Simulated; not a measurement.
# What other settings do to the phonons of YSb (model cell, started as CsCl type)

Wanted: the effect of changed and faulty phonon settings on YSb (model cell, started as CsCl type).

Method: DFT PBE, scalar-relativistic, plane waves, PAW.

The structure was built from a prototype and need not be the compound's stable phase.

### Step 1. The starting structure

The structure is cubic, space group Pm-3m (No. 221). The conventional cell has a = 3.802 Å, b = 3.802 Å, c = 3.802 Å, α = 90.00°, β = 90.00°, γ = 90.00°. Nearest to Y lie 8 Sb at 3.29 Å. Nearest to Sb lie 8 Y at 3.29 Å. Farther neighbours are not listed.

### Step 2. Zone-centre response

The cell comes from relaxations at this level that are not shown. The zone centre comes first: it holds the modes that light can see, as far as symmetry allows. No field response is asked, since the mesh shows no gap.

The input, input.yaml:

```yaml
crystal:
  lattice:
    - [3.8018318259, 0.0, 0.0]
    - [0.0, 3.8018318259, 0.0]
    - [0.0, 0.0, 3.8018318259]
  atoms:
    - { symbol: "Y", position: [0.0, 0.0, 0.0] }
    - { symbol: Sb, position: [0.5, 0.5, 0.5] }
kpoints:
  mp_grid: { grid: [12, 12, 12] }
hamiltonian:
  xc: pbe
scf:
  occupations: { method: methfessel_paxton, width: 0.2 }
output:
  eigenvalues: true
phonons:
  method: dfpt
```

On the command line:

```bash
$ dft run input.yaml --threads 4 --pin off --max-ram 7168MiB --backend cpu --events-out ev --progress --plain --runs-dir out
```

Numbers of over 12 decimals in the logs are rounded to 6 here.

The log of the run:

```text
Engine: dft, aarch64-unknown-linux-gnu
Pseudopotentials: kind: paw
Pseudopotential: Y, paw, valence charge 11, recommended cutoff 420 eV (normal), Y.paw
Pseudopotential: Sb, paw, valence charge 15, recommended cutoff 420 eV (normal), Sb.paw
Functional definition: PBE
  parameter kappa = 0.804
  parameter beta = 0.066725
  exchange = pbe_x(kappa = kappa, mu = beta*pi^2/3)
  correlation = pbe_c(beta = beta)
Crystal: 2 atoms, lattice volume = 54.951 Å³
Basis set: ecut = 420 eV, 1045 PW (Γ), exchange–correlation on 54×54×54 points (8 copies of the dense FFT grid, shifted against one another)
Bands: 17, of which v1, the nominal top of the filled ones, is band 13 counted from 1 (12 counted from 0)
Symmetry: 48 space group operations
k-points: 196 of 1728 (irreducible under 8 space group operations, time reversal used)
Non-local potential: Y, projectors of the file, l = 0: 3, l = 1: 2, l = 2: 2, l = 3: 1
Non-local potential: Sb, projectors of the file, l = 0: 2, l = 1: 2, l = 2: 2, l = 3: 2
PAW form: soft (Blöchl's): semilocal exchange-correlation on the pseudo side does not see the compensation charge
PAW one-centre angular grid: Y, 590 points (default); XC on 64 Gauss nodes
PAW one-centre angular grid: Sb, 590 points (default); XC on 64 Gauss nodes
Initial density: superposition of atomic densities (neutral atoms: chi_scale 0, normalization atom), corrected by the library's trained network
Initial wavefunctions: pseudopotential atomic-orbital guess
Functional: x = pbe(κ = 0.804, μ = 0.219515), c = pbe(β = 0.066725)
SCF iter   1: F=—  HF=-10334.828431 eV  |F-HF|=—  |Δ(HF+E_count)|=         —  Δρ=5.73e-3  dr2=3.92e-2  ethr=1.77e-3  ⟨swp⟩=5.1  Hψ=15684  notcnv=0
preconditioner: auto → Kerker (q_TF=auto, 2.408 Å⁻¹)  [metal: Δε(μ)=0.016 eV  Ē_g=6.259 eV  σ=0.200 eV  W_gap=0.07  n_scr=18 (ndim 8)  ℏωp=14.2 eV  f_vac=0.000  D(μ)=1.54/eV (n_scr^D=6)]
SCF iter   2: F=—  HF=-10334.821477 eV  |F-HF|=—  |Δ(HF+E_count)|=   6.95e-3  S|Δr|=    0.00e0  Δρ=3.01e-3  dr2=9.61e-3  ethr=1.51e-4  ⟨swp⟩=1.0  Hψ=4903  notcnv=0
SCF iter   3: F=—  HF=-10334.819991 eV  |F-HF|=—  |Δ(HF+E_count)|=   1.49e-3  S|Δr|=    0.00e0  Δρ=6.83e-4  dr2=2.71e-4  ethr=3.70e-5  ⟨swp⟩=2.0  Hψ=3946  notcnv=0
SCF iter   4: F=—  HF=-10334.820001 eV  |F-HF|=—  |Δ(HF+E_count)|=   1.08e-5  S|Δr|=    0.00e0  Δρ=2.50e-4  dr2=2.69e-5  ethr=1.04e-6  ⟨swp⟩=2.9  Hψ=5386  notcnv=0
SCF iter   5: F=—  HF=-10334.820015 eV  |F-HF|=—  |Δ(HF+E_count)|=   1.34e-5  S|Δr|=    0.00e0  Δρ=5.33e-5  dr2=1.52e-6  ethr=1.04e-7  ⟨swp⟩=2.3  Hψ=5033  notcnv=0
SCF iter   6: F=—  HF=-10334.820017 eV  |F-HF|=—  |Δ(HF+E_count)|=   2.31e-6  S|Δr|=    0.00e0  Δρ=8.85e-6  dr2=3.05e-8  ethr=5.86e-9  ⟨swp⟩=2.1  Hψ=4221  notcnv=0
SCF iter   7: F=—  HF=-10334.820017 eV  |F-HF|=—  |Δ(HF+E_count)|=   2.74e-8  S|Δr|=    0.00e0  Δρ=2.08e-6  dr2=1.59e-9  ethr=1.17e-10  ⟨swp⟩=2.3  Hψ=5829  notcnv=0
SCF iter   8: F=—  HF=-10334.820017 eV  |F-HF|=—  |Δ(HF+E_count)|=  3.71e-10  S|Δr|=    0.00e0  Δρ=3.17e-7  dr2=4.05e-11  ethr=6.11e-12  ⟨swp⟩=2.0  Hψ=5706  notcnv=0
SCF iter   9: F=-10334.820017 eV  HF=-10334.820017 eV  |F-HF|=1.82e-12  |Δ(HF+E_count)|=  1.82e-11  S|Δr|=    0.00e0  Δρ=3.84e-8  dr2=5.08e-13  ethr=1.00e-12  ⟨swp⟩=5.5  Hψ=13408  notcnv=0
SCF 1 converged in 9 iterations: F = -10334.820017 eV  dr2 = 5.08e-13
  greatest PAW one-centre occupation: 0.995 electrons in one spin orbital (limit 2), on the Sb atom at site 1 (counted from 0), in its partial waves of l = 2
DFPT response loops at Γ: preconditioner auto → Kerker (q_TF=auto, 2.408 Å⁻¹) (partly filled bands, converged f_vac=0.000); β = 1.00, the filter's whole step (`scf.mixing.beta` (0.50) is not read by the response loops under this deck's `scf.mixing.preconditioner`; to damp them name `kerker` or `kerker_dos`, under which they read `scf.mixing.beta`, and type it under 1.00, their step now; both keys bind the ground state too); Broyden in place of MSR1
SCF converged after 9 iterations
Stability not checked: this state was not tested for a lower state beside it, because cold or Methfessel-Paxton smearing, or corrected tetrahedra, fill the levels in a way that the test cannot read (fill_not_monotonic; see scf.lower_state_search)
Free energy (F): -10334.820017 eV
Harris-Foulkes:  -10334.820017 eV  (|F-HF|=1.82e-12)
Internal energy: -10334.821375 eV  (E = F + TS)
E sigma→0 (E₀):  -10334.820357 eV
Entropy (-TS):   0.001358 eV (0.679 meV/atom)
Fermi energy:    11.540290 eV
--- Per-component energies (eV) ---
  E_band       = -240.008472
  E_kinetic    = 513.336474
  E_local      = -2052.490122  (includes V_loc(G=0)·N_el)
  E_nonlocal   = 412.785007
  E_hartree    = 866.521025
  E_xc         = -312.756021
  E_vxc        = -296.750957  (∫ρ·V_xc dr)
  E_paw        = -7401.920171  (= ΣΔE_a)
  E_vpaw       = -549.930911  (= ΣTr[D̂ρ^β])
  E_aug_tail   = 0.000002  (compensation charges beyond the density's cutoff)
  E_ewald      = -2360.297569
  E_smearing   = 0.001358  (= −TS)
  E_closure    = 0.000000  (closes the sum)
  Σ components = -10334.820017   (vs F -10334.820017, Δ=0.00e0)
--- Band table (eV; the first three rows and the last of 196) ---
  k-point 0: bands = [... 9 lower, 0.9718, 10.8849, 10.8849, 11.8850, 11.8850, 11.8850, 14.5900, 14.5900]
  k-point 1: bands = [... 9 lower, 1.0404, 10.4089, 10.9236, 11.7874, 11.7874, 12.0149, 14.6020, 14.7286]
  k-point 2: bands = [... 9 lower, 1.2391, 9.4045, 11.0345, 11.5517, 11.5517, 12.4160, 14.6354, 15.0992]
  k-point 195: bands = [... 9 lower, 4.0945, 7.7583, 7.7583, 7.7583, 14.3159, 14.3159, 14.3159, 16.0506]
--- Phonons (Γ-DFPT): 2 representative perturbations + reference, on 196 of 1728 k-points (Σ response iterations 6) ---
  k mesh reduced under 8 symmetry operations, with k and −k counted as one. Each operation leaves every solved perturbation unchanged. A smaller set is not used because it would not reduce the number of displacements times k-points to solve
  ASR residual: 2.577e-5 → 0.000e0 eV/Å²; symmetrization residual: 2.829e-5 eV/Å²
  ASR residual per site (eV/Å²): 1.32e-5 2.58e-5
  Γ frequencies (cm⁻¹): 0.00 0.00 0.00 96.28 96.28 96.28
  non-analytic LO–TO correction: not included (Born effective charges unavailable; polar crystals: no LO–TO splitting at Γ)
```

It took 14 s on 4 threads of Arm Neoverse V1, shared host; peak memory 0.82 GiB; 53 s of CPU time.

In the SCF lines HF is the Harris–Foulkes energy and dr2 the Hartree energy of the density residual, in eV; the loop may stop once dr2 is under the threshold and the program's other checks hold. Hψ counts applications of the Hamiltonian.

Numbers from this step:

- volume per atom: 27.48 Å³
- gap on the k-mesh: 0 eV
- sum-rule residual before enforcement: 2.58e-5 eV/Å²
- point group: m-3m
- highest optical mode at the zone centre (no LO-TO term): 96.28 cm⁻¹
- lowest optical zone-centre mode: 96.28 cm⁻¹

Patterns of degenerate modes are one choice out of their space. Modes at Γ, with each element's share of the kinetic energy:

| mode | frequency (cm⁻¹) | symmetry | Y % | Sb % |
| --- | --- | --- | --- | --- |
| 1 | 0.0 | acoustic | 42 | 58 |
| 2 | 0.0 | acoustic | 42 | 58 |
| 3 | 0.0 | acoustic | 42 | 58 |
| 4 | 96.3 | T1u | 58 | 42 |
| 5 | 96.3 | T1u | 58 | 42 |
| 6 | 96.3 | T1u | 58 | 42 |

Displacements in mode 6 (96.3 cm⁻¹), the largest set to 1:
```
Y1   0.00  0.00  1.00
Sb2  0.00  0.00 -0.73
```

Before it was imposed, the acoustic sum rule was missed by 2.6e-5 eV/Å². Small misses are needed for a sound result but don't prove that mesh and cutoff are converged. The lowest optical mode is real, 96.3 cm⁻¹.

### Step 3. Response at finite wavevector

Stability and thermal properties need the whole zone. Linear response on a 4×4×4 q mesh gives force constants as far as a supercell of that size would.

Edit input.yaml of step 2 so:

```diff
@@ -18 +18,8 @@
   method: dfpt
+  qmesh: [4, 4, 4]
+  temperatures: { t_max: 1000, t_step: 50 }
+  qpath:
+    path:
+      - [[0.0, 0.0, 0.0], [0.0, 0.5, 0.0], [0.5, 0.5, 0.0], [0.0, 0.0, 0.0], [0.5, 0.5, 0.5], [0.0, 0.5, 0.0]]
+      - [[0.5, 0.5, 0.5], [0.5, 0.5, 0.0]]
+    npoints: 10
```

The log of the run:

```text
[...]
Crystal: 2 atoms, lattice volume = 54.951 Å³
Basis set: ecut = 420 eV, 1045 PW (Γ), exchange–correlation on 54×54×54 points (8 copies of the dense FFT grid, shifted against one another)
Bands: 17, of which v1, the nominal top of the filled ones, is band 13 counted from 1 (12 counted from 0)
Symmetry: 48 space group operations
k-points: 84 of 1728
[...]
SCF iter   1: F=—  HF=-10334.828415 eV  |F-HF|=—  |Δ(HF+E_count)|=         —  Δρ=5.73e-3  dr2=3.91e-2  ethr=1.77e-3  ⟨swp⟩=5.2  Hψ=6718  notcnv=0
[...]
SCF iter   9: F=-10334.820017 eV  HF=-10334.820017 eV  |F-HF|=0.00e0  |Δ(HF+E_count)|=  2.00e-11  S|Δr|=    0.00e0  Δρ=3.94e-8  dr2=5.35e-13  ethr=1.00e-12  ⟨swp⟩=5.4  Hψ=5708  notcnv=0
SCF 1 converged in 9 iterations: F = -10334.820017 eV  dr2 = 5.35e-13
[...]
iter 1 solved again at ethr=2.05e-7 eV; its pass at ethr=3.10e-3 eV (dr2=5.33e-5 eV) is discarded
SCF iter   1: F=—  HF=-10334.820016 eV  |F-HF|=—  |Δ(HF+E_count)|=         —  Δρ=1.09e-6  dr2=2.71e-10  ethr=2.05e-7  ⟨swp⟩=3.2  Hψ=10673  notcnv=0
eigensolver tolerance schedule: the retry pair's looser diagonalisation over-reported the residual by 196290.92 of it (diagonalisation noise at an unbounded share of the residual, at the tolerance the schedule requests for it); recorded, not acted on — ethr = c·dr2/N_el stays at c = 1.0e-1
[...]
SCF iter   2: F=—  HF=-10334.820017 eV  |F-HF|=—  |Δ(HF+E_count)|=   9.68e-7  S|Δr|=    0.00e0  Δρ=6.25e-7  dr2=9.79e-11  ethr=1.04e-12  ⟨swp⟩=3.7  Hψ=3809  notcnv=0
[...]
SCF iter   5: F=-10334.820017 eV  HF=-10334.820017 eV  |F-HF|=5.46e-12  |Δ(HF+E_count)|=  1.82e-12  S|Δr|=    0.00e0  Δρ=1.17e-7  dr2=3.13e-12  ethr=1.00e-12  ⟨swp⟩=2.4  Hψ=3078  notcnv=0
SCF 2 converged in 5 iterations: F = -10334.820017 eV  dr2 = 3.13e-12
phonons: the bands overlap, so this run is a metal and interpolates without the dipole-dipole term. If the crystal is really an insulator or semiconductor, its LO-TO splitting is missing
NSCF: frozen V_eff on 84 k-points
[...]
DFPT response loops at q = (0, 0, 0) (fractional): preconditioner auto → Kerker (q_TF=auto, 2.408 Å⁻¹) (partly filled bands, converged f_vac=0.000); β = 1.00, the filter's whole step (`scf.mixing.beta` (0.50) is not read by the response loops under this deck's `scf.mixing.preconditioner`; to damp them name `kerker` or `kerker_dos`, under which they read `scf.mixing.beta`, and type it under 1.00, their step now; both keys bind the ground state too); Broyden in place of MSR1
[...]
SCF converged after 9 iterations
[...]
Free energy (F): -10334.820017 eV
[...]
Internal energy: -10334.821375 eV  (E = F + TS)
E sigma→0 (E₀):  -10334.820357 eV
Entropy (-TS):   0.001358 eV (0.679 meV/atom)
Fermi energy:    11.540290 eV
[...]
--- Band table (eV; the first three rows and the last of 84) ---
  k-point 0: bands = [... 9 lower, 0.9718, 10.8849, 10.8849, 11.8850, 11.8850, 11.8850, 14.5900, 14.5900]
  k-point 1: bands = [... 9 lower, 1.0404, 10.4089, 10.9236, 11.7874, 11.7874, 12.0149, 14.6020, 14.7286]
  k-point 2: bands = [... 9 lower, 1.2391, 9.4045, 11.0345, 11.5517, 11.5517, 12.4160, 14.6354, 15.0992]
  k-point 83: bands = [... 9 lower, 4.0945, 7.7583, 7.7583, 7.7583, 14.3159, 14.3159, 14.3159, 16.0506]
--- Phonons (Γ-DFPT): 2 representative perturbations + reference (Σ response iterations 6) ---
  ASR residual: 1.262e-5 → 0.000e0 eV/Å²; symmetrization residual: 2.291e-5 eV/Å²
  ASR residual per site (eV/Å²): 2.25e-6 1.26e-5
  Γ frequencies (cm⁻¹): 0.00 0.00 0.00 96.28 96.28 96.28
--- Phonons (arbitrary-q DFPT): 10 irreducible q on the 4×4×4 mesh ---
  q = [0.0000, 0.0000, 0.0000] (star 1, of the zone-centre solve; hermiticity 2.62e-5, symmetrization 5.22e-12): -0.00 -0.00 0.00 96.28 96.28 96.28
  q = [0.0000, 0.0000, 0.2500] (star 6, 4 solved perturbations in 1848 linear systems a pass and spin channel, the states on 588 of 1728 k-point pairs; hermiticity 2.91e-5, symmetrization 2.15e-12): -50.06 -50.06 79.77 80.21 80.21 113.45
[...]
q = [0.0000, 0.2500, -0.5000] (star 12, 6 solved perturbations on 588 of 1728 k-point pairs; hermiticity 6.19e-6, symmetrization 1.95e-13): -43.92 53.73 69.68 71.07 118.28 135.95
[...]
sum rule: each row above includes the acoustic sum rule's correction from the zone centre's row sums; it moved no ω² by more than (0.17 cm⁻¹)²
  mesh force constants: q→R imaginary residual 3.19e-18; ASR residual 1.262e-5 → 0.000e0 eV/Å²; symmetrization residual 1.332e-15 eV/Å²
  interpolated dispersion: 62 rows × 6 modes
  density of states and harmonic sums: on the 16×16×16 q-mesh, interpolated from the force constants of a 4×4×4 supercell (no non-analytic term)
  largest difference from the sums on the solved wave vectors: F 8.26e-3 eV, S 1.62e-5 and C_V 4.98e-6 eV/K
  zero-point energy: 0.028259 eV/cell   skipped modes (ω ≤ 0): 148, of them read as no rigid motion or as one in doubt: 145 (8.540e-1 modes/cell left out, lowest -80.13 cm⁻¹)   left out of the sums: 1.42e-1 of the cell's modes: C_V's classical limit lies that fraction below 3 k_B per atom; for a crystal, a wire or a layer, F and S can be off by more, and a phonons.interpolated_qmesh denser along its periods is the remedy for the sampling
```

It took 7.2 min on 4 threads; peak memory 2.3 GiB.

This step gave:

```yaml
sum_rule_residual_before_enforcement: 1.26e-5 eV/Å²
lowest_frequency_on_the_path: -80.13 cm⁻¹
highest_frequency_on_the_path_or_at_a_solved_wavevector: 141.7 cm⁻¹
lowest_mode_on_the_q_mesh_acoustic_modes_at_gamma_apart: -80.13 cm⁻¹
```

Frequencies (cm⁻¹) solved at each irreducible wavevector; negative means imaginary. Frequencies by wavevector, by row:

| q in reciprocal lattice units | star | mode 1 | mode 2 | mode 3 | mode 4 | mode 5 | mode 6 |
| --- | --- | --- | --- | --- | --- | --- | --- |
| 0 0 0 | 1 | 0 | 0 | 0 | 96.3 | 96.3 | 96.3 |
| 0 0 0.25 | 6 | -50.1 | -50.1 | 79.8 | 80.2 | 80.2 | 113.5 |
| 0 0 -0.5 | 3 | -72.9 | -72.9 | 59.2 | 59.2 | 113.2 | 120.2 |
| 0 0.25 0.25 | 12 | -51 | 56.6 | 76.3 | 79.1 | 92.3 | 127.8 |
| 0 0.25 -0.5 | 12 | -43.9 | 53.7 | 69.7 | 71.1 | 118.3 | 135.9 |
| 0 -0.5 -0.5 | 3 | -80.1 | -45.4 | 59 | 59 | 141.3 | 141.3 |
| 0.25 0.25 0.25 | 8 | 53 | 53 | 76.4 | 100.4 | 112.3 | 112.3 |
| 0.25 0.25 -0.5 | 12 | 59.9 | 67.8 | 73.5 | 85 | 119.3 | 135.7 |
| 0.25 -0.5 -0.5 | 6 | 73.1 | 77.7 | 77.7 | 85.3 | 132.7 | 132.7 |
| -0.5 -0.5 -0.5 | 1 | 93.5 | 93.5 | 93.5 | 114.4 | 114.4 | 114.4 |

Symmetry leaves 10 wavevectors to solve. The lowest mode among them, the acoustic zeros apart, lies at q = (0, -0.5, -0.5) and is imaginary, 80.1i cm⁻¹, so the energy falls along it.

### Step 4. Test: a path without a q mesh

The change under test: a path without a q mesh. Against the base run the input also has a cap on SCF iterations.

input.yaml, the sections that differ from step 3:

```yaml
scf:
  occupations: { method: methfessel_paxton, width: 0.2 }
  max_iter: 100
phonons:
  method: dfpt
  qpath: { path: [[0, 0, 0], [0.5, 0, 0]], npoints: 10 }
# crystal, kpoints, hamiltonian, output: as in step 3
```

The log of the run:

```text
Error: invalid value for `phonons.qpath`: set with method: dfpt but no qmesh — the dispersion is interpolated from the force constants that qmesh's solves give; without qmesh the run has at most the zone centre's force constants, and it interpolates nothing from them; set qmesh ([4, 4, 4], say), the mesh of wave vectors that is solved, alongside qpath
```

Elapsed: 0.03 s, on 4 threads; peak memory 0.031 GiB.

The program refused the input before any cycle.

The program's message: “Error: invalid value for `phonons.qpath`: set with method: dfpt but no qmesh — the dispersion is interpolated from the force constants that qmesh's solves give; without qmesh the run has at most the z …”

The fault put into the input: a path without a q mesh.

### Step 5. Test: SCF threshold 1e-07 eV

The change under test: SCF threshold 1e-07 eV. Left out, the threshold of a response run is 1e-10 eV or tighter, since second derivatives need a tighter ground state than energies do; the typed value is looser. Against the base run the input also has a 2×2×2 q mesh.

input.yaml, the sections that differ from step 4:

```yaml
scf:
  occupations: { method: methfessel_paxton, width: 0.2 }
  convergence: { dr2_threshold: 1.0e-07 }
phonons:
  method: dfpt
  qmesh: [2, 2, 2]
  temperatures: { t_max: 1000, t_step: 50 }
  qpath:
    path:
      - [[0.0, 0.0, 0.0], [0.0, 0.5, 0.0], [0.5, 0.5, 0.0], [0.0, 0.0, 0.0], [0.5, 0.5, 0.5], [0.0, 0.5, 0.0]]
      - [[0.5, 0.5, 0.5], [0.5, 0.5, 0.0]]
    npoints: 10
# crystal, kpoints, hamiltonian, output: as in step 4
```

The log of the run:

```text
[...]
Crystal: 2 atoms, lattice volume = 54.951 Å³
Basis set: ecut = 420 eV, 1045 PW (Γ), exchange–correlation on 54×54×54 points (8 copies of the dense FFT grid, shifted against one another)
Bands: 17, of which v1, the nominal top of the filled ones, is band 13 counted from 1 (12 counted from 0)
Symmetry: 48 space group operations
k-points: 84 of 1728
[...]
SCF iter   1: F=—  HF=-10334.828415 eV  |F-HF|=—  |Δ(HF+E_count)|=         —  Δρ=5.73e-3  dr2=3.91e-2  ethr=1.77e-3  ⟨swp⟩=5.2  Hψ=6718  notcnv=0
[...]
SCF iter   6: F=-10334.820017 eV  HF=-10334.820017 eV  |F-HF|=2.38e-8  |Δ(HF+E_count)|=   7.04e-7  S|Δr|=    0.00e0  Δρ=8.77e-6  dr2=2.96e-8  ethr=3.85e-10  ⟨swp⟩=7.5  Hψ=9564  notcnv=0
SCF 1 converged in 6 iterations: F = -10334.820017 eV  dr2 = 2.96e-8
[...]
SCF iter   2: F=-10334.820017 eV  HF=-10334.820017 eV  |F-HF|=1.11e-8  |Δ(HF+E_count)|=   6.80e-8  S|Δr|=    0.00e0  Δρ=5.75e-6  dr2=1.36e-8  ethr=1.20e-10  ⟨swp⟩=5.1  Hψ=5134  notcnv=0
SCF 2 converged in 2 iterations: F = -10334.820017 eV  dr2 = 1.36e-8
[...]
SCF converged after 6 iterations
[...]
Free energy (F): -10334.820017 eV
[...]
Internal energy: -10334.821375 eV  (E = F + TS)
E sigma→0 (E₀):  -10334.820357 eV
Entropy (-TS):   0.001358 eV (0.679 meV/atom)
Fermi energy:    11.540265 eV
[...]
--- Band table (eV; the first three rows and the last of 84) ---
  k-point 0: bands = [... 9 lower, 0.9718, 10.8849, 10.8849, 11.8850, 11.8850, 11.8850, 14.5900, 14.5900]
  k-point 1: bands = [... 9 lower, 1.0403, 10.4088, 10.9236, 11.7874, 11.7874, 12.0148, 14.6020, 14.7286]
  k-point 2: bands = [... 9 lower, 1.2391, 9.4044, 11.0345, 11.5517, 11.5517, 12.4160, 14.6354, 15.0992]
  k-point 83: bands = [... 9 lower, 4.0944, 7.7583, 7.7583, 7.7583, 14.3158, 14.3158, 14.3158, 16.0506]
[...]
ASR residual: 2.809e-3 → 0.000e0 eV/Å²; symmetrization residual: 5.535e-7 eV/Å²
  ASR residual per site (eV/Å²): 2.51e-3 2.81e-3
  Γ frequencies (cm⁻¹): 0.00 0.00 0.00 96.28 96.28 96.28
--- Phonons (arbitrary-q DFPT): 4 irreducible q on the 2×2×2 mesh ---
[...]
interpolated dispersion: 62 rows × 6 modes
[...]
```

Wall time 89 s (4 threads); peak memory 1.1 GiB.

This step gave:

```
sum-rule residual before enforcement                    : 0.002809 eV/Å²
highest frequency on the path or at a solved wavevector : 141.3 cm⁻¹
```

[end of part 1 of 2]

[Logs are printed without paths, hosts, clocks, repeated set-up lines and the standing remarks that a program may print on its own settings, such as how far it seeks lower states.]

[Hosts, paths, dates, database ids (printed as entryN), source tags and the programs' standing remarks are cut or masked in the printed files.]
